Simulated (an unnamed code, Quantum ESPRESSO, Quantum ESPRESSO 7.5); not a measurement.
## Complex bands of GaN, zinc blende type, lattice constant set to 4.481 Å

Wanted: the complex band structure of GaN, zinc blende type, lattice constant set to 4.481 Å, as for a tunnel barrier.

Main program and level: Quantum ESPRESSO 7.5; plane-wave DFT, LDA, GBRV ultrasoft pseudopotentials (cross-check by the unnamed code with PAW datasets).

## (1) Set-up

Symmetry: F-43m, No. 216, cubic system. Conventional cell: a = 4.481 Å, b = 4.481 Å, c = 4.481 Å, α = 90.00°, β = 90.00°, γ = 90.00°. Nearest to Ga lie 4 N at 1.94 Å. Nearest to N lie 4 Ga at 1.94 Å. Farther neighbours and most contacts between anions are not listed.

## (2) SCF with pw.x

pwcond needs a cell whose third axis lies along the current and stands perpendicular to the other two.

Input file scf.in:

```
&control
  prefix = 'scf'
  outdir = './out'
  pseudo_dir = './pseudo'
  calculation = 'scf'
  tprnfor = .true.
/
&system
  ibrav = 0
  nat = 4
  ntyp = 2
  ecutwfc = 40
  ecutrho = 200
  occupations = 'fixed'
  nbnd = 28
/
&electrons
  conv_thr = 1e-09
  mixing_beta = 0.6
  electron_maxstep = 120
/
ATOMIC_SPECIES
  Ga  69.7230  ga_lda_v1.4.uspp.F.UPF
  N   14.0070  n_lda_v1.2.uspp.F.UPF
CELL_PARAMETERS angstrom
  3.16854548649692 0.00000000000000 0.00000000000000
  0.00000000000000 3.16854548649692 0.00000000000000
  0.00000000000000 0.00000000000000 4.48100000000000
ATOMIC_POSITIONS crystal
  Ga  0.000000000000 0.000000000000 0.000000000000
  N   0.500000000000 0.000000000000 0.250000000000
  Ga  0.500000000000 0.500000000000 0.500000000000
  N   0.000000000000 0.500000000000 0.750000000000
K_POINTS automatic
  8 8 6 0 0 0
```

Launch:

```
OMP_NUM_THREADS=1 mpirun -n 2 pw.x -nk 2 -in scf.in > scf.out
```

Then come: complex band structure; complex bands with pwcond.x; complex band structure, with ewind, epsproj = [0.1, 0.1]; cross-check with the unnamed code; the arithmetic. Settings of the main run: cutoff 40 Ry, fixed occupations, nbnd 28, SCF threshold 1.00e-9 Ry, gbrv-lda-1.5 potentials, 8×8×6 k-mesh, mpi ranks 2, pools 2, omp threads 1.

**Question.** What will these runs give for the smallest κ at mid-gap among the four k points, at the zone centre; and peak of the smallest κ in the stop band at the zone centre?

With a gap of 1.85 eV on the mesh, the smallest κ at mid-gap among the four k points, at the zone centre is 0.143 Å⁻¹ (LDA, GBRV ultrasoft). For a barrier with the Fermi level at mid-gap the slowest state found, at the zone centre, loses a factor of ten in probability every 8.1 Å or so. Stop bands away from the zone centre are mostly wider than the gap, so their peaks can lie above the conduction bottom.

- smallest κ at mid-gap among the four k points, at the zone centre: 0.143 Å⁻¹
- peak of the smallest κ in the stop band at the zone centre: 0.143 Å⁻¹
- peak of the smallest κ in the stop band at (1/2, 0): 0.380 Å⁻¹
- peak of the smallest κ in the stop band at (1/4, 0): 0.379 Å⁻¹
- energy of the peak at the zone centre, over the highest filled level: 0.85 eV
- peak at the zone centre by the unnamed code: 0.143 Å⁻¹

At the zone centre pwcond's peak is 0.143 and the unnamed code's 0.143 1/Å, 0 % apart. The cell is the a/√2 one, turned by 45°, with two primitive cells, so X along [001] folds onto kz = 0. A semilocal gap is too small, often by a third to a half and by more in narrow-gap crystals, so real barriers decay faster. Spin-orbit coupling is left out; depending on the atoms that carry the levels of interest, it can split and shift them by some tens of meV.

Wall times in the study that this comes from, which may hold more runs than are used here (LDA, GaN, 4 atoms), on shared hosts:

| program | run | k-mesh | cutoff | hardware | runs | wall time |
| --- | --- | --- | --- | --- | --- | --- |
| unnamed code | SCF and transmission | 8×8×6 | 420 eV | 2 threads of Intel Xeon Platinum 8488C (Sapphire Rapids) | 1 | 5.7 s |

Each time is that of one step. Some steps read the files of earlier runs, which need not all be listed here.

[Logs are printed without paths, hosts, clocks, repeated set-up lines and the standing remarks that a program may print on its own settings, such as how far it seeks lower states.]

[Hosts, paths, dates, database ids (printed as entryN), source tags and the programs' standing remarks are cut or masked in the printed files.]

[Maps of the electrostatic potential energy from the unnamed code leave out the sawtooth potential of an applied field or a dipole correction, so their vacuum need not be flat; planar profiles and work functions include it.]
